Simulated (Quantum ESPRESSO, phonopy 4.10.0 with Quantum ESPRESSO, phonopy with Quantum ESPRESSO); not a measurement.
## WSe2, 2 layers: zone-centre modes from displaced atoms

Is this structure of WSe2, 2 layers stable at the zone centre?

Method: DFT LDA, plane waves, GBRV ultrasoft pseudopotentials (first level), in Quantum ESPRESSO 7.5.

### Step 1. Starting point

The cell holds 6 atoms: 2 W and 4 Se. Its edges and angles: a = 3.280 Å, b = 3.280 Å, c = 24.840 Å, α = 90.0°, β = 90.0°, γ = 120.0°. Vacuum lies along c.

### Step 2. Relaxing the cell, Quantum ESPRESSO LDA

A level has its own equilibrium cell, which is sought here; levels that aren't relaxed below take the first one's cell. Plane waves with GBRV ultrasoft potentials: the basis doesn't move with the atoms and converges with the cutoff.

Input file relax.py:

```python
import os
import numpy as np
from ase.io import read, write
from ase.calculators.espresso import Espresso, EspressoProfile
from ase.constraints import FixSymmetry
from ase.optimize import BFGS
from ase.filters import FrechetCellFilter

def calculator(label):
    return Espresso(profile=EspressoProfile(command='mpirun -n 4 pw.x -nk 4', pseudo_dir=os.path.abspath('pseudo')), directory=label,
                    pseudopotentials={'W': 'W.upf', 'Se': 'Se.upf'}, kpts=(9, 9, 1),
                    input_data=dict(ecutwfc=54.0, ecutrho=324.0, occupations='smearing', smearing='gaussian', degauss=0.002, conv_thr=1e-10,
                                    mixing_beta=0.7, electron_maxstep=200, tprnfor=True, tstress=True))

atoms = read('POSCAR')
atoms.set_constraint(FixSymmetry(atoms, symprec=1e-3))
atoms.calc = calculator('relax')
opt = BFGS(FrechetCellFilter(atoms, mask=[1, 1, 0, 0, 0, 1]), trajectory='relax.traj')
if not opt.run(fmax=0.002, steps=80):
    raise RuntimeError('relaxation not converged')
print('cell', atoms.cell.cellpar().round(4), 'volume per atom', round(atoms.get_volume() / len(atoms), 4))
```

Input file POSCAR:

```
W  Se
 1.0000000000000000
     1.6399999999999999   -2.8405633244129582    0.0000000000000000
     1.6399999999999999    2.8405633244129582    0.0000000000000000
     0.0000000000000000    0.0000000000000000   24.8399999999999999
 W   Se 
   2   4
Direct
  0.3333333333333333  0.6666666666666666  0.3695652173913043
  0.6666666666666666  0.3333333333333333  0.6304347826086957
  0.6666666666666666  0.3333333333333333  0.4371980676328502
  0.6666666666666666  0.3333333333333333  0.3019323671497585
  0.3333333333333333  0.6666666666666666  0.6980676328502415
  0.3333333333333333  0.6666666666666666  0.5628019323671498
```

On the command line:

```bash
$ python relax.py
```

The log of the run:

```text
[banners, grids, parts of the stress and lines that vanish by symmetry left out]
[clock times left out]
Step          Energy          fmax
BFGS:    0    -6686.911376        0.454561
BFGS:    1    -6686.924582        0.373287
BFGS:    2    -6686.940975        0.120189
BFGS:    3    -6686.941766        0.113690
[...]
BFGS:   13    -6686.947689        0.025044
BFGS:   14    -6686.947681        0.001651
cell [  3.2492   3.2492  24.84    90.      90.     120.    ] volume per atom 37.8506
```

It took 13 min on 4 MPI ranks of Arm Neoverse V1, shared host; 51 min of CPU time.

The steps of the relaxation:

```csv
step,energy less that of the first step (eV),largest force (eV/Å),volume (Å³)
1,0.0000,0.4426,231.44
2,-0.0132,0.3025,230.94
3,-0.0296,0.0903,229.32
4,-0.0304,0.0808,229.16
5,-0.0345,0.0938,227.43
6,-0.0349,0.0526,227.08
7,-0.0350,0.0146,226.90
8,-0.0351,0.0135,226.91
9,-0.0351,0.0315,226.96
10,-0.0352,0.0505,227.02
11,-0.0355,0.0792,227.12
12,-0.0358,0.0933,227.22
13,-0.0361,0.0708,227.24
14,-0.0363,0.0250,227.17
15,-0.0363,0.0017,227.10
```

```csv
cell as run,before,after,change
a (Å),3.280,3.249,-0.9 %
b (Å),3.280,3.249,-0.9 %
```

The atoms that moved most (Å, along periodic axes as changes of fractional coordinates times the final cell, across vacuum about the mean position):

```csv
atom,dx,dy,dz,length
Se4,0.000,0.000,0.055,0.055
Se5,0.000,0.000,-0.055,0.055
W1,0.000,0.000,0.042,0.042
W2,0.000,0.000,-0.042,0.042
Se6,0.000,0.000,-0.032,0.032
Se3,0.000,0.000,0.032,0.032
```

Final coordinates:

```
CELL_PARAMETERS angstrom
1.62458 -2.81385 0.00000
1.62458 2.81385 0.00000
0.00000 0.00000 24.84000
ATOMIC_POSITIONS crystal
W 0.33333 0.66667 0.37124
W 0.66667 0.33333 0.62876
Se 0.66667 0.33333 0.43848
Se 0.66667 0.33333 0.30415
Se 0.33333 0.66667 0.69585
Se 0.33333 0.66667 0.56152
```

Numbers from this step:

| Property | Result |
| --- | --- |
| area per atom | 1.524 Å² |

The cutoff is raised for this step, since the stress converges more slowly than the forces and a low one would shrink the cell.

### Step 3. Forces on displaced atoms, Quantum ESPRESSO LDA (own cell)

At the zone centre all cells move alike, so single atoms of the unit cell are moved, by 0.02 Å along the few directions that symmetry leaves unlike. In this tall cell the chosen directions point almost along c, so the in-plane shifts are only some thousandths of an Å and the in-plane and shear modes carry more noise.

Input file forces.py:

```python
import os
import numpy as np
from ase.io import read, write
from ase.calculators.espresso import Espresso, EspressoProfile
from glob import glob

def calculator(label):
    return Espresso(profile=EspressoProfile(command='mpirun -n 4 pw.x -nk 4', pseudo_dir=os.path.abspath('pseudo')), directory=label,
                    pseudopotentials={'W': 'W.upf', 'Se': 'Se.upf'}, kpts=(9, 9, 1),
                    input_data=dict(ecutwfc=40.0, ecutrho=240.0, occupations='smearing', smearing='gaussian', degauss=0.002, conv_thr=1e-10,
                                    mixing_beta=0.7, electron_maxstep=200, tprnfor=True, tstress=False))

forces = []
for name in sorted(glob('POSCAR-*')):
    atoms = read(name, format='vasp')
    atoms.calc = calculator(name.replace('POSCAR', 'disp'))
    forces.append(atoms.get_forces())
    print(name, 'energy', round(atoms.get_potential_energy(), 6), 'eV  largest force', round(float(abs(forces[-1]).max()), 5), 'eV/A', flush=True)
np.save('forces.npy', np.array(forces))
```

Input file POSCAR:

```
W  Se
 1.0000000000000000
     1.6245792244451258   -2.8138537576598002    0.0000000000000000
     1.6245792244451258    2.8138537576598002    0.0000000000000000
     0.0000000000000000    0.0000000000000000   24.8399999999999963
 W   Se 
   2   4
Direct
  0.3333333333333334  0.6666666666666667  0.3712394000000000
  0.6666666666666666  0.3333333333333334  0.6287606000000000
  0.6666666666666666  0.3333333333333334  0.4384804000000000
  0.6666666666666666  0.3333333333333334  0.3041537000000000
  0.3333333333333334  0.6666666666666667  0.6958463000000000
  0.3333333333333334  0.6666666666666667  0.5615196000000000
```

Input file displace.py:

```python
import phonopy
from phonopy.interface.calculator import read_crystal_structure, write_supercells_with_displacements

cell, info = read_crystal_structure('POSCAR', interface_mode='vasp')
ph = phonopy.Phonopy(cell, supercell_matrix=[1, 1, 1], primitive_matrix='P')
ph.generate_displacements(distance=0.02)
write_supercells_with_displacements('vasp', ph.supercell, ph.supercells_with_displacements)
ph.save('phonopy_disp.yaml')
print(len(ph.supercells_with_displacements), 'displaced supercells of', len(ph.supercell), 'atoms')
```

On the command line:

```bash
$ python displace.py
$ python forces.py
```

The log of the run:

```text
POSCAR-001 energy -6686.78282 eV  largest force 0.6001 eV/A
POSCAR-002 energy -6686.782755 eV  largest force 0.60491 eV/A
POSCAR-003 energy -6686.785651 eV  largest force 0.32119 eV/A
POSCAR-004 energy -6686.785338 eV  largest force 0.34502 eV/A
POSCAR-005 energy -6686.785342 eV  largest force 0.3489 eV/A
POSCAR-006 energy -6686.785713 eV  largest force 0.32016 eV/A
```

The job ended after 8.5 min (4 MPI ranks).

The largest force components lie between 0.32 and 0.60 eV/Å. The forces are taken at 40 Ry, well under the cutoff of the relaxation, so they carry a larger basis error.

### Step 4. Force constants by phonopy, Quantum ESPRESSO LDA (own cell)

Forces over shifts give the constants, symmetry fills in the rest, and the drift of the forces is removed so that the acoustic modes vanish at Γ.

Input file phonons.py:

```python
import numpy as np
import phonopy

ph = phonopy.load('phonopy_disp.yaml', produce_fc=False, is_nac=False)
f = np.load('forces.npy')
ph.forces = f - f.mean(axis=1, keepdims=True)
ph.produce_force_constants()
ph.symmetrize_force_constants()
ph.run_qpoints([[0, 0, 0]])
print('THz', np.round(ph.qpoints.frequencies[0], 3))
ph.set_irreps([0, 0, 0], degeneracy_tolerance=0.05)
ph.show_irreps()
```

On the command line:

```bash
$ python phonons.py
```

The log of the run:

```text
THz [-0.     0.     0.     0.54   0.54   0.832  5.265  5.265  5.292  5.292
  7.486  7.486  7.489  7.489  7.524  7.567  9.336  9.353]

-------------------------------
  Irreducible representations
-------------------------------
q-point: [0. 0. 0.]
Point group: -3m
Point group at q-point: -3m

Original rotation matrices:

     1         2         3         4         5         6
 --------  --------  --------  --------  --------  --------
  1  0  0  -1  0  0   0 -1  0   0  1  0  -1  1  0   1 -1  0
  0  1  0   0 -1  0   1 -1  0  -1  1  0  -1  0  0   1  0  0
  0  0  1   0  0 -1   0  0  1   0  0 -1   0  0  1   0  0 -1

     7         8         9        10        11        12
 --------  --------  --------  --------  --------  --------
  0  1  0   0 -1  0   1 -1  0  -1  1  0  -1  0  0   1  0  0
  1  0  0  -1  0  0   0 -1  0   0  1  0  -1  1  0   1 -1  0
  0  0 -1   0  0  1   0  0 -1   0  0  1   0  0 -1   0  0  1

Transformation matrix:

 1.000  0.000  0.000
 0.000  1.000  0.000
 0.000  0.000  1.000

Rotation matrices after transformation matrix:

     E         i        C3        S6        C3        S6
 --------  --------  --------  --------  --------  --------
  1  0  0  -1  0  0   0 -1  0   0  1  0  -1  1  0   1 -1  0
  0  1  0   0 -1  0   1 -1  0  -1  1  0  -1  0  0   1  0  0
  0  0  1   0  0 -1   0  0  1   0  0 -1   0  0  1   0  0 -1

    C2'       sgd       C2'       sgd       C2'       sgd
 --------  --------  --------  --------  --------  --------
  0  1  0   0 -1  0   1 -1  0  -1  1  0  -1  0  0   1  0  0
  1  0  0  -1  0  0   0 -1  0   0  1  0  -1  1  0   1 -1  0
  0  0 -1   0  0  1   0  0 -1   0  0  1   0  0 -1   0  0  1

Character table:

  1 (  -0.000): Not found. Try adjusting tolerance value in IRREPS.
    ( 3,   0.0) ( 3, 180.0) ( 0,   0.0) ( 0,   0.0) ( 0,   0.0) ( 0,   0.0)
    ( 1, 180.0) ( 1,   0.0) ( 1, 180.0) ( 1,   0.0) ( 1, 180.0) ( 1,   0.0)

  4 (   0.540): Eg
    ( 2,   0.0) ( 2,   0.0) ( 1, 180.0) ( 1, 180.0) ( 1, 180.0) ( 1, 180.0)
    ( 0,   0.0) ( 0,   0.0) ( 0,   0.0) ( 0,   0.0) ( 0,   0.0) ( 0,   0.0)

  6 (   0.832): A1g
    ( 1,   0.0) ( 1,   0.0) ( 1,   0.0) ( 1,   0.0) ( 1,   0.0) ( 1,   0.0)
    ( 1,   0.0) ( 1,   0.0) ( 1,   0.0) ( 1,   0.0) ( 1,   0.0) ( 1,   0.0)

  7 (   5.265): Not found. Try adjusting tolerance value in IRREPS.
    ( 4,   0.0) ( 0,   0.0) ( 2, 180.0) ( 0,   0.0) ( 2, 180.0) ( 0,   0.0)
    ( 0,   0.0) ( 0,   0.0) ( 0,   0.0) ( 0,   0.0) ( 0,   0.0) ( 0,   0.0)

 11 (   7.486): Not found. Try adjusting tolerance value in IRREPS.
    ( 6,   0.0) ( 0,   0.0) ( 0,   0.0) ( 0,   0.0) ( 0,   0.0) ( 0,   0.0)
    ( 0,   0.0) ( 2,   0.0) ( 0,   0.0) ( 2,   0.0) ( 0,   0.0) ( 2,   0.0)

 17 (   9.336): Not found. Try adjusting tolerance value in IRREPS.
    ( 2,   0.0) ( 0,   0.0) ( 2,   0.0) ( 0,   0.0) ( 2,   0.0) ( 0,   0.0)
    ( 0,   0.0) ( 2,   0.0) ( 0,   0.0) ( 2,   0.0) ( 0,   0.0) ( 2,   0.0)
```

Worked out from the results:

```yaml
highest_optical_zone_centre_mode_no_lo_to_term: 312.0 cm⁻¹
lowest_optical_zone_centre_mode: 18.01 cm⁻¹
```

No LO-TO term; unit eigenvectors of the mass-weighted matrix. Modes at Γ, with each element's share of the kinetic energy:

```csv
mode,frequency (cm⁻¹),W %,Se %
1,0.0,54,46
2,0.0,54,46
3,0.0,54,46
4,18.0,54,46
5,18.0,54,46
6,27.7,54,46
7,175.6,0,100
8,175.6,0,100
9,176.5,0,100
10,176.5,0,100
11,249.7,46,54
12,249.7,46,54
13,249.8,46,54
14,249.8,46,54
15,251.0,0,100
16,252.4,0,100
17,311.4,46,54
18,312.0,46,54
```

Displacements in mode 4 (18.0 cm⁻¹), the largest set to 1:
```
W1   0.99 -0.11  0.00
W2  -0.99  0.11  0.00
Se3  0.97 -0.11  0.00
Se4  1.00 -0.11  0.00
Se5 -1.00  0.11  0.00
Se6 -0.97  0.11  0.00
```

Displacements in mode 8 (175.6 cm⁻¹), the largest set to 1:
```
W1  -0.01  0.00  0.00
W2  -0.01  0.00  0.00
Se3  1.00  0.00  0.00
Se4 -0.98  0.00  0.00
Se5 -0.98  0.00  0.00
Se6  1.00  0.00  0.00
```

The lowest optical mode at Γ lies at 18 cm⁻¹. The 3 lowest optical modes, in which whole layers slide or breathe, lie at 18 and 28 cm⁻¹.

### Step 5. The level's own cell, Quantum ESPRESSO PBEsol

A level has its own equilibrium cell, which is sought here; levels that aren't relaxed below take the first one's cell. Plane waves with GBRV ultrasoft potentials: the basis doesn't move with the atoms and converges with the cutoff.

The potential files change with the level, under the same file names as before.

This step: DFT PBEsol, plane waves, GBRV ultrasoft pseudopotentials (Quantum ESPRESSO 7.5).

relax.py is that of step 2.

POSCAR is that of step 3.

On the command line:

```bash
$ python relax.py
```

The log of the run:

```text
[banners, grids, parts of the stress and lines that vanish by symmetry left out]
[clock times left out]
Step          Energy          fmax
BFGS:    0    -6688.078854        0.318371
BFGS:    1    -6688.084547        0.260171
BFGS:    2    -6688.091949        0.096139
BFGS:    3    -6688.092525        0.089226
[...]
BFGS:   14    -6688.101569        0.007923
BFGS:   15    -6688.101579        0.001368
cell [  3.2705   3.2705  24.84    90.      90.     120.    ] volume per atom 38.3504
```

The job ended after 14 min (4 MPI ranks).

Relaxation path:

```csv
step,energy less that of the first step (eV),largest force (eV/Å),volume (Å³)
1,0.0000,0.2867,227.10
2,-0.0057,0.1941,227.45
3,-0.0131,0.0760,228.54
4,-0.0137,0.0892,228.75
5,-0.0166,0.1069,230.08
6,-0.0173,0.0672,230.54
7,-0.0175,0.0286,230.64
8,-0.0176,0.0322,230.61
9,-0.0178,0.0449,230.53
10,-0.0181,0.0739,230.41
11,-0.0189,0.1120,230.21
12,-0.0203,0.1319,230.00
13,-0.0219,0.1011,229.90
14,-0.0226,0.0360,230.00
15,-0.0227,0.0079,230.08
16,-0.0227,0.0014,230.10
```

```csv
cell as run,before,after,change
a (Å),3.249,3.271,+0.7 %
b (Å),3.249,3.271,+0.7 %
```

The atoms that moved most (Å, along periodic axes as changes of fractional coordinates times the final cell, across vacuum about the mean position):

```csv
atom,dx,dy,dz,length
Se4,0.000,0.000,-0.110,0.110
Se5,0.000,0.000,0.110,0.110
W2,0.000,0.000,0.102,0.102
W1,0.000,0.000,-0.102,0.102
Se3,0.000,0.000,-0.096,0.096
Se6,0.000,0.000,0.096,0.096
```

The relaxed structure:

```
CELL_PARAMETERS angstrom
1.63527 -2.83237 0.00000
1.63527 2.83237 0.00000
0.00000 0.00000 24.84000
ATOMIC_POSITIONS crystal
W 0.33333 0.66667 0.36712
W 0.66667 0.33333 0.63288
Se 0.66667 0.33333 0.43460
Se 0.66667 0.33333 0.29973
Se 0.33333 0.66667 0.70027
Se 0.33333 0.66667 0.56540
```

Worked out from the results:

- area per atom: 1.544 Å²

The cutoff is raised for this step, since the stress converges more slowly than the forces and a low one would shrink the cell.

### Step 6. Forces on displaced atoms, Quantum ESPRESSO PBEsol (own cell)

In this tall cell the chosen directions point almost along c, so the in-plane shifts are only some thousandths of an Å and the in-plane and shear modes carry more noise.

forces.py is that of step 3.

Input file POSCAR:

```
W  Se
 1.0000000000000000
     1.6352707683225796   -2.8323720548669029    0.0000000000000000
     1.6352707683225796    2.8323720548669029    0.0000000000000000
     0.0000000000000000    0.0000000000000000   24.8399999999999963
 W   Se 
   2   4
Direct
  0.3333333333333332  0.6666666666666665  0.3671163000000000
  0.6666666666666666  0.3333333333333333  0.6328837000000000
  0.6666666666666666  0.3333333333333333  0.4345968000000000
  0.6666666666666666  0.3333333333333333  0.2997285000000000
  0.3333333333333332  0.6666666666666665  0.7002714999999999
  0.3333333333333332  0.6666666666666665  0.5654032000000000
```

displace.py is that of step 3.

On the command line:

```bash
$ python displace.py
$ python forces.py
```

The log of the run:

```text
POSCAR-001 energy -6687.941735 eV  largest force 0.58897 eV/A
POSCAR-002 energy -6687.941744 eV  largest force 0.58858 eV/A
POSCAR-003 energy -6687.94458 eV  largest force 0.30968 eV/A
POSCAR-004 energy -6687.944217 eV  largest force 0.33809 eV/A
POSCAR-005 energy -6687.944217 eV  largest force 0.33911 eV/A
POSCAR-006 energy -6687.944535 eV  largest force 0.31302 eV/A
```

Elapsed: 8.7 min, on 4 MPI ranks.

The largest force components lie between 0.31 and 0.59 eV/Å. The forces are taken at 40 Ry, well under the cutoff of the relaxation, so they carry a larger basis error.

(Part 1 of 2 ends here.)

[Host names and launcher messages were left out of these logs when they were recorded.]

[Logs are printed without paths, hosts, clocks, repeated set-up lines and the standing remarks that a program may print on its own settings, such as how far it seeks lower states.]

[Hosts, paths, dates, database ids (printed as entryN), source tags and the programs' standing remarks are cut or masked in the printed files.]
